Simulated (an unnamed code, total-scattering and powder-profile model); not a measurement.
## A powder scan of InMoS4

Simulated profile: kinematic lines, pseudo-Voigt shape with a Gaussian part from the instrument and a Lorentzian part 0.9λ/(D cos θ) + 4ε tan θ from the sample; no absorption or asymmetry.

Set-up: Mo Kα1+Kα2 X-rays, λ = 0.709319 Å (Kα1); 2° to 30° in steps of 0.013°; instrument width H² = U tan²θ + V tan θ + W with U = 0.0249, V = -0.00631, W = 0.0117 deg²; strongest peak 30000 counts, Poisson noise, background 2 % of it at low angle. The phase is pure InMoS4. The structure is made up (other elements in a known structure type) and was relaxed with DFT (PBE) in that symmetry; it need not be stable. Peaks picked from the smoothed scan:

```tsv
2θ (°)	height	FWHM (°)
9.376	100.0	0.232
9.831	78.0	0.178
13.003	84.2	0.240
13.585	18.2	0.180
14.859	29.3	0.277
15.501	3.5	0.157
17.581	2.6	0.145
18.616	75.8	0.361
19.073	55.9	0.159
19.730	23.2	0.220
21.247	8.4	0.237
21.868	15.7	0.168
22.243	18.6	0.312
23.301	48.6	0.299
24.325	18.5	0.406
26.169	5.5	0.164
26.554	7.9	0.279
27.528	10.2	0.423
28.354	7.7	0.358
29.269	8.7	0.190
```

Picked widths are read at half the prominence, so those of peaks with close neighbours or at the end of the range are artefacts. Each line has a Kα2 partner, which isn't picked apart here.

**Task.** Index the well-separated peaks and refine the cell.

On orthorhombic axes (1/d² = h²/a² + k²/b² + l²/c²) the peaks free of neighbours at other d are 13.003° = 111, 13.585° = 220, 15.501° = 310, 19.730° = 400, 21.247° = 240, 23.301° = 331. Least squares on the picked positions gives a = 8.2803 Å, b = 8.6927 Å, c = 3.6750 Å, r.m.s. 0.0046° in 2θ. The other picked peaks are weak, overlap or lie at the end of the range, and are left out of the fit. Where Kα1 and Kα2 aren't resolved the maximum lies above the Kα1 position, which biases the cell low.

The simulation used a = 8.2898 Å, b = 8.6969 Å, c = 3.6794 Å in Cmmm, with crystallites of 25 nm and microstrain 0.0002; 38 lines above 0.2 % of the strongest lie in the range and 20 maxima were picked. The fitted edges miss the true ones by up to 0.0094 Å.

All indices obey h+k=2n, so the lattice is C-centred (C). The space group sets no further condition on zones or rows. Absences alone leave C222, Cmm2, C2mm, Cm2m and Cmmm; intensities must choose among them. The listed lines don't settle it: they also obey conditions that the true group lacks (for one, 0kl: l=2n; h0l: l=2n), since the lines that break them are weak, overlapped or out of range. Groups such as Ccc2, Cccm, Cmc2_1, C2cm, Cmcm, Ccm2_1, Cc2m and Ccmm, each with conditions of its own, can't be excluded from this list.

The run (unnamed code, cell relaxation, PBE, InMoS4, 6 atoms, k-mesh 5×5×8, cutoff 420 eV) took 20 s on 4 threads of Intel Xeon Platinum 8488C (Sapphire Rapids), shared host.

[Logs are printed without paths, hosts, clocks, repeated set-up lines and the standing remarks that a program may print on its own settings, such as how far it seeks lower states.]

[A formula made up here can match a known compound.]
